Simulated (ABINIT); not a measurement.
# ZnCdTeSe (zincblende [001] superlattice) (Pmm2): changed settings of a GW run in ABINIT

Aim: change inputs of a GW run on ZnCdTeSe (zincblende [001] superlattice) (Pmm2) and see what moves.

Method: LDA and many-body steps on it, plane waves, in ABINIT 10.8.3.

The structure was built from a prototype and need not be the compound's stable phase.

## Step 1: Set-up

Symmetry: Pmm2, No. 25, orthorhombic system. The conventional cell has a = 4.207 Å, b = 4.255 Å, c = 6.018 Å, α = 90.00°, β = 90.00°, γ = 90.00°. Nearest to Cd lie 2 Se at 2.61 Å and 2 Te at 2.74 Å. Nearest to Se lie 2 Zn at 2.46 Å and 2 Cd at 2.61 Å. Nearest to Zn lie 2 Se at 2.46 Å and 2 Te at 2.58 Å. Te has 2 Zn at 2.58 Å and 2 Cd at 2.74 Å nearest. It derives from CdSe. Farther neighbours and most contacts between anions are not listed.

Coordinates:

```cif
data_structure
_symmetry_space_group_name_H-M 'Pmm2'
_symmetry_Int_Tables_number 25
_cell_length_a 4.2068
_cell_length_b 4.2554
_cell_length_c 6.0178
_cell_angle_alpha 90.000
_cell_angle_beta 90.000
_cell_angle_gamma 90.000
_cell_volume 107.73
loop_
_atom_site_label
_atom_site_type_symbol
_atom_site_symmetry_multiplicity
_atom_site_Wyckoff_symbol
_atom_site_fract_x
_atom_site_fract_y
_atom_site_fract_z
_atom_site_occupancy
Cd1 Cd 1 a 0.00000 0.00000 0.85610 1
Se1 Se 1 b 0.00000 0.50000 0.60523 1
Zn1 Zn 1 d 0.50000 0.50000 0.39187 1
Te1 Te 1 c 0.50000 0.00000 0.14845 1
```

The structure was relaxed with LDA. The structure type comes from a generator and need not be one that this composition takes. The runs that relaxed it are not among those shown. Spin-orbit coupling is left out unless a step names it.

## Step 2: Screening, 4×4×2 mesh, 187 bands, screening to 136.1 eV

This step: ABINIT 10.8.3; RPA screening on LDA, plane waves, norm-conserving pseudopotentials.

The RPA dielectric matrix is built and inverted for each q.

run.abi

```
acell 3*1.0 Angstrom
rprim 
  4.255382961394 0.000000000000 0.000000000000
  0.000000000000 4.206841292762 0.000000000000
  0.000000000000 0.000000000000 6.017789076836
ntypat 4
znucl 48 34 30 52
natom 4
typat 1 2 3 4
xred 
  0.000000000000 0.000000000000 0.143895198436
  0.500000000000 0.000000000000 0.394773256950
  0.500000000000 0.500000000000 0.608127872550
  0.000000000000 0.500000000000 0.851553511565
pp_dirpath "pseudos"
pseudos "Cd.upf, Se.upf, Zn.upf, Te.upf"
ecut 48
ngkpt 4 4 2
nshiftk 1
shiftk 0 0 0
kptopt 1
chksymbreak 0
istwfk *1
occopt 1
irdwfk 1
optdriver 3
nband 187
ecuteps 5
inclvkb 2
awtr 1
symchi 1
indata_prefix "in"
outdata_prefix "out"
tmpdata_prefix "tmp"
```

Command:

```console
$ OMP_NUM_THREADS=1 mpirun -n 8 abinit run.abi > log
```

The log of the run:

```text
.Version 10.8.3 of ABINIT. v10.8.2 released Aug 2026.

 Symmetries : space group Pm m 2 (# 25); Bravais oP (primitive ortho.)
[... echo of the input left out ...]
== DATASET  1 ==================================================================
-   mpi_nproc: 8, omp_nthreads: 1 (-1 if OMP is not activated)

--- !DatasetInfo
iteration_state: {dtset: 1, }
dimensions: {natom: 4, nkpt: 18, mband: 187, nsppol: 1, nspinor: 1, nspden: 1, mpw: 11595, }
cutoff_energies: {ecut:  48.0, pawecutdg:  -1.0, }
electrons: {nelect:   8.80000000E+01, charge:   0.00000000E+00, occopt:   1.00000000E+00, tsmear:   1.00000000E-02, }

 SCREENING: Calculation of the susceptibility and dielectric matrices

 Based on a program developped by R.W. Godby, V. Olevano, G. Onida, and L. Reining.
 Incorporated in ABINIT by V. Olevano, G.-M. Rignanese, and M. Torrent.
.Using double precision arithmetic ; gwpc =  8

[... cell and pseudopotentials left out ...]
--------------------------------------------------------------------------------

 ==== K-mesh for the wavefunctions ====
 Number of points in the irreducible wedge :    18
[... list of points left out ...]
 Together with  4 symmetry operations and time-reversal symmetry
 yields    32 points in the full Brillouin Zone.

 ==== Q-mesh for the screening function ====
 Number of points in the irreducible wedge :    18
[... list of points left out ...]
 Together with  4 symmetry operations and time-reversal symmetry
 yields    32 points in the full Brillouin Zone.

 setmesh: FFT mesh size selected  =    36x   36x   48
          total number of points  =        62208

 vcoul_init : cutoff-mode = AUXILIARY_FUNCTION
 q-points for optical limit:   1
     1)      0.000010    0.000020    0.000030

- screening: taking advantage of time-reversal symmetry
- Maximum band index for partially occupied states nbvw = 44
- Remaining bands to be divided among processors   nbcw = 143
- Number of bands treated by each node ~17

 Number of electrons calculated from density =   88.0000; Expected =   88.0000
 average of density, n =  0.121047
 r_s =    1.2541
 omega_plasma =   33.5608 [eV]

 calculating chi0 at frequencies [eV] :
  1    0.000000E+00    0.000000E+00
  2    0.000000E+00    3.356084E+01

--------------------------------------------------------------------------------
  q-point number  1        q = ( 0.000000, 0.000000, 0.000000) [r.l.u.]
--------------------------------------------------------------------------------
[... chi0 elements left out ...]
 For q-point:  0.000010 0.000020 0.000030
  dielectric constant =  46.9511
  dielectric constant without local fields =  48.7465

  Average fulfillment of the sum rule on Im[epsilon] for q-point    1 :     41.81  [%]
[... wings left out ...]
  q-point number  2        q = ( 0.250000, 0.000000, 0.000000) [r.l.u.]
--------------------------------------------------------------------------------
[... chi0 elements left out ...]
  Average fulfillment of the sum rule on Im[epsilon] for q-point    2 :     48.13  [%]

 [... 16 further q-points ...]
```

Run time: 3.4 min. Hardware: 8 MPI ranks of AMD EPYC 9B45 (Zen 5), shared host; peak memory 11 GiB.

This step gave:

- ε∞ with local fields, on this mesh, along the program's q direction: 46.95
- the same without local fields: 48.75
- plasma frequency: 33.56 eV
- plane waves in the screening matrix: 371

Local fields lower ε∞ by 4 %. On a Γ-centred mesh this coarse the value itself is usually too large, while a short band sum pulls it down.

## Step 3: Base

The self-energy is evaluated for the states that the input lists, and the levels follow from it, in one-shot runs by the linearised quasiparticle equation.

This step: G0W0 on LDA, plane waves, norm-conserving pseudopotentials.

run.abi: that of step 2 with these lines changed.

```diff
@@ -25,8 +25,15 @@
 irdwfk 1
-optdriver 3
+optdriver 4
 nband 187
+gwcalctyp 0
+ecutsigx 48
+symsigma 1
+nkptgw 1
+kptgw 
+  0.0000000000 0.0000000000 0.0000000000
+bdgw 
+  43 46
 ecuteps 5
-inclvkb 2
-awtr 1
-symchi 1
+irdscr 1
+ppmodel 1
 indata_prefix "in"
@@ -34 +41,2 @@
 tmpdata_prefix "tmp"
+gwmem 10
```

The log of the run:

```text
.Version 10.8.3 of ABINIT. v10.8.2 released Aug 2026.

 Symmetries : space group Pm m 2 (# 25); Bravais oP (primitive ortho.)
[... echo of the input left out ...]
== DATASET  1 ==================================================================
-   mpi_nproc: 8, omp_nthreads: 1 (-1 if OMP is not activated)

--- !DatasetInfo
iteration_state: {dtset: 1, }
dimensions: {natom: 4, nkpt: 18, mband: 187, nsppol: 1, nspinor: 1, nspden: 1, mpw: 11595, }
cutoff_energies: {ecut:  48.0, pawecutdg:  -1.0, }
electrons: {nelect:   8.80000000E+01, charge:   0.00000000E+00, occopt:   1.00000000E+00, tsmear:   1.00000000E-02, }

 SIGMA: Calculation of the GW corrections

 Based on a program developped by R.W. Godby, V. Olevano, G. Onida, and L. Reining.
 Incorporated in ABINIT by V. Olevano, G.-M. Rignanese, and M. Torrent.
.Using double precision arithmetic ; gwpc =  8

[... cell and pseudopotentials left out ...]
--------------------------------------------------------------------------------

 ==== K-mesh for the wavefunctions ====
 Number of points in the irreducible wedge :    18
[... list of points left out ...]
 Together with  4 symmetry operations and time-reversal symmetry
 yields    32 points in the full Brillouin Zone.

 ==== Q-mesh for screening function ====
 Number of points in the irreducible wedge :    18
[... list of points left out ...]
 Together with  4 symmetry operations and time-reversal symmetry
 yields    32 points in the full Brillouin Zone.

 vcoul_init : cutoff-mode = AUXILIARY_FUNCTION
 q-points for optical limit:   1
     1)      0.000010    0.000020    0.000030
 setmesh: FFT mesh size selected  =    54x   50x   72
          total number of points  =       194400

 Number of electrons calculated from density =   88.0000; Expected =   88.0000
 average of density, n =  0.121047
 r_s =    1.2541
 omega_plasma =   33.5608 [eV]

 === KS Band Gaps ===
  >>>> For spin  1
   Minimum direct gap =   0.4671 [eV], located at k-point      :   0.0000  0.0000  0.0000
   Fundamental gap    =   0.4671 [eV], Top of valence bands at :   0.0000  0.0000  0.0000
                                       Bottom of conduction at :   0.0000  0.0000  0.0000
 SIGMA fundamental parameters:
 PLASMON POLE MODEL  1
 number of plane-waves for SigmaX                11551
 number of plane-waves for SigmaC and W            371
 number of plane-waves for wavefunctions         11551
 number of bands                                   187
 number of independent spin polarizations            1
 number of spinorial components                      1
 number of k-points in IBZ                          18
 number of q-points in IBZ                          18
 number of symmetry operations                       4
 number of k-points in BZ                           32
 number of q-points in BZ                           32
 number of frequencies for dSigma/dE                 9
 frequency step for dSigma/dE [eV]                0.25
 number of omega for Sigma on real axis              0
 max omega for Sigma on real axis  [eV]           0.00
 zcut for avoiding poles [eV]                     0.10

 EPSILON^-1 parameters (SCR file):
 dimension of the eps^-1 matrix on file            371
 dimension of the eps^-1 matrix used               371
 number of plane-waves for wavefunctions         11551
 number of bands                                   187
 number of q-points in IBZ                          18
 number of frequencies                               2
 number of real frequencies                          1
 number of imag frequencies                          1

 matrix elements of self-energy operator (all in [eV])

 Perturbative Calculation

--- !SelfEnergy_ee
iteration_state: {dtset: 1, }
kpoint     : [   0.000,    0.000,    0.000, ]
spin       : 1
KS_gap     :    0.467
QP_gap     :    1.280
Delta_QP_KS:    0.813
data: !SigmaeeData |
     Band     E0 <VxcDFT>   SigX SigC(E0)      Z dSigC/dE  Sig(E)    E-E0       E
       43   5.043 -16.021 -17.909   1.777   0.800  -0.250 -16.110  -0.089   4.954
       44   5.219 -15.538 -17.355   1.685   0.801  -0.248 -15.643  -0.106   5.113
       45   5.686 -13.075  -8.860  -3.345   0.812  -0.231 -12.368   0.707   6.393
       46   7.668 -11.132  -6.979  -3.615   0.816  -0.226 -10.693   0.439   8.107

== END DATASET(S) ==============================================================
================================================================================

 -outvars: echo values of variables after computation  --------
           etotal      0.0000000000E+00
            nband         187
             nkpt          18
          spgroup          25
 [... the other variables as echoed above ...]

 Calculation completed.
```

The job ended after 13 s (8 MPI ranks; peak memory 2.6 GiB).

Numbers from this step:

| Property | Result |
| --- | --- |
| G0W0 gap on the points computed | 1.280 eV |
| starting gap on the mesh | 0.4669 eV |
| k of the valence top | 0, 0, 0 |
| k of the conduction bottom | 0, 0, 0 |
| Z at the valence top | 0.801 |
| Z at the conduction bottom | 0.812 |
| least direct G0W0 gap on the computed points | 1.280 eV |

The gap on the mesh goes from 0.47 eV to 1.28 eV, a correction of +0.81 eV.

## Step 4: No symmetry in the self-energy

run.abi: that of step 3 with these lines changed.

```diff
@@ -29,3 +29,3 @@
 ecutsigx 48
-symsigma 1
+symsigma 0
 nkptgw 1
```

The log of the run:

```text
.Version 10.8.3 of ABINIT. v10.8.2 released Aug 2026.

 Symmetries : space group Pm m 2 (# 25); Bravais oP (primitive ortho.)
[... echo of the input left out ...]
== DATASET  1 ==================================================================
-   mpi_nproc: 8, omp_nthreads: 1 (-1 if OMP is not activated)

--- !DatasetInfo
iteration_state: {dtset: 1, }
dimensions: {natom: 4, nkpt: 18, mband: 187, nsppol: 1, nspinor: 1, nspden: 1, mpw: 11595, }
cutoff_energies: {ecut:  48.0, pawecutdg:  -1.0, }
electrons: {nelect:   8.80000000E+01, charge:   0.00000000E+00, occopt:   1.00000000E+00, tsmear:   1.00000000E-02, }

 SIGMA: Calculation of the GW corrections

 Based on a program developped by R.W. Godby, V. Olevano, G. Onida, and L. Reining.
 Incorporated in ABINIT by V. Olevano, G.-M. Rignanese, and M. Torrent.
.Using double precision arithmetic ; gwpc =  8

[... cell and pseudopotentials left out ...]
--------------------------------------------------------------------------------

 ==== K-mesh for the wavefunctions ====
 Number of points in the irreducible wedge :    18
[... list of points left out ...]
 Together with  4 symmetry operations and time-reversal symmetry
 yields    32 points in the full Brillouin Zone.

 ==== Q-mesh for screening function ====
 Number of points in the irreducible wedge :    18
[... list of points left out ...]
 Together with  4 symmetry operations and time-reversal symmetry
 yields    32 points in the full Brillouin Zone.

 vcoul_init : cutoff-mode = AUXILIARY_FUNCTION
 q-points for optical limit:   1
     1)      0.000010    0.000020    0.000030
 setmesh: FFT mesh size selected  =    54x   50x   72
          total number of points  =       194400

 Number of electrons calculated from density =   88.0000; Expected =   88.0000
[...]
number of k-points in IBZ                          18
 number of q-points in IBZ                          18
 number of symmetry operations                       4
 number of k-points in BZ                           32
 number of q-points in BZ                           32
 number of frequencies for dSigma/dE                 9
 frequency step for dSigma/dE [eV]                0.25
 number of omega for Sigma on real axis              0
 max omega for Sigma on real axis  [eV]           0.00
 zcut for avoiding poles [eV]                     0.10

 EPSILON^-1 parameters (SCR file):
 dimension of the eps^-1 matrix on file            371
 dimension of the eps^-1 matrix used               371
 number of plane-waves for wavefunctions         11551
 number of bands                                   187
 number of q-points in IBZ                          18
 number of frequencies                               2
 number of real frequencies                          1
 number of imag frequencies                          1

 matrix elements of self-energy operator (all in [eV])

 Perturbative Calculation

--- !SelfEnergy_ee
iteration_state: {dtset: 1, }
kpoint     : [   0.000,    0.000,    0.000, ]
spin       : 1
KS_gap     :    0.467
QP_gap     :    1.280
Delta_QP_KS:    0.813
data: !SigmaeeData |
     Band     E0 <VxcDFT>   SigX SigC(E0)      Z dSigC/dE  Sig(E)    E-E0       E
       43   5.043 -16.021 -17.909   1.777   0.800  -0.250 -16.110  -0.089   4.954
       44   5.219 -15.538 -17.355   1.685   0.801  -0.248 -15.643  -0.106   5.113
       45   5.686 -13.075  -8.860  -3.345   0.812  -0.231 -12.368   0.707   6.393
       46   7.668 -11.132  -6.979  -3.615   0.816  -0.226 -10.693   0.439   8.107

== END DATASET(S) ==============================================================
================================================================================

 -outvars: echo values of variables after computation  --------
           etotal      0.0000000000E+00
            nband         187
             nkpt          18
          spgroup          25
 [... the other variables as echoed above ...]

 Calculation completed.
```

It took 19 s on 8 MPI ranks; peak memory 2.6 GiB.

This step gave:

| Quantity | Value |
| --- | --- |
| G0W0 gap on the points computed | 1.280 eV |
| starting gap on the mesh | 0.4669 eV |
| k of the valence top | 0, 0, 0 |
| k of the conduction bottom | 0, 0, 0 |
| Z at the valence top | 0.801 |
| Z at the conduction bottom | 0.812 |
| least direct G0W0 gap on the computed points | 1.280 eV |

Against G0W0 in ABINIT (4×4×2 mesh, 187 bands, screening to 136.1 eV, Godby-Needs plasmon pole), the gap moves by +0.000 eV.

## Step 5: Broadening of the poles

run.abi: that of step 4 with these lines changed.

```diff
@@ -29,3 +29,3 @@
 ecutsigx 48
-symsigma 0
+symsigma 1
 nkptgw 1
@@ -38,2 +38,3 @@
 ppmodel 1
+zcut 0.01 eV
 indata_prefix "in"
```

The log of the run:

```text
.Version 10.8.3 of ABINIT. v10.8.2 released Aug 2026.

 Symmetries : space group Pm m 2 (# 25); Bravais oP (primitive ortho.)
[... echo of the input left out ...]
== DATASET  1 ==================================================================
-   mpi_nproc: 8, omp_nthreads: 1 (-1 if OMP is not activated)

--- !DatasetInfo
iteration_state: {dtset: 1, }
dimensions: {natom: 4, nkpt: 18, mband: 187, nsppol: 1, nspinor: 1, nspden: 1, mpw: 11595, }
cutoff_energies: {ecut:  48.0, pawecutdg:  -1.0, }
[...]
44   5.219 -15.538 -17.355   1.685   0.801  -0.248 -15.643  -0.106   5.113
       45   5.686 -13.075  -8.860  -3.345   0.812  -0.231 -12.368   0.707   6.393
       46   7.668 -11.132  -6.979  -3.615   0.816  -0.226 -10.693   0.439   8.107

== END DATASET(S) ==============================================================
================================================================================

 -outvars: echo values of variables after computation  --------
           etotal      0.0000000000E+00
            nband         187
             nkpt          18
          spgroup          25
 [... the other variables as echoed above ...]

 Calculation completed.
```

It took 13 s on 8 MPI ranks; peak memory 2.6 GiB; 1.7 min of CPU time.

This step gave:

- G0W0 gap on the points computed: 1.280 eV
- starting gap on the mesh: 0.4669 eV
- k of the valence top: 0, 0, 0
- k of the conduction bottom: 0, 0, 0
- least direct G0W0 gap on the computed points: 1.280 eV

Against G0W0 in ABINIT (4×4×2 mesh, 187 bands, screening to 136.1 eV, Godby-Needs plasmon pole), the gap moves by +0.000 eV.

(Continued in part 2 of 2.)

[Paths, hosts, dates, memory and timing lines, banners, echoed tables and standing remarks are left out of the program output.]

[Logs are printed without paths, hosts, clocks, repeated set-up lines and the standing remarks that a program may print on its own settings, such as how far it seeks lower states.]

[Runs of the session that timed out or met a known fault of the program may be left out.]

[Hosts, paths, dates, database ids (printed as entryN), source tags and the programs' standing remarks are cut or masked in the printed files.]

[G0W0 gaps are taken among the corrected bands and points alone; a level outside them can change the order at an edge.]

[Where the unnamed code stands beside ABINIT at settings called matched, ABINIT's density can come from a denser mesh and the files from another edition; pairs whose starting gaps differed by over 0.03 eV were left out, so agreement reads better than it is.]
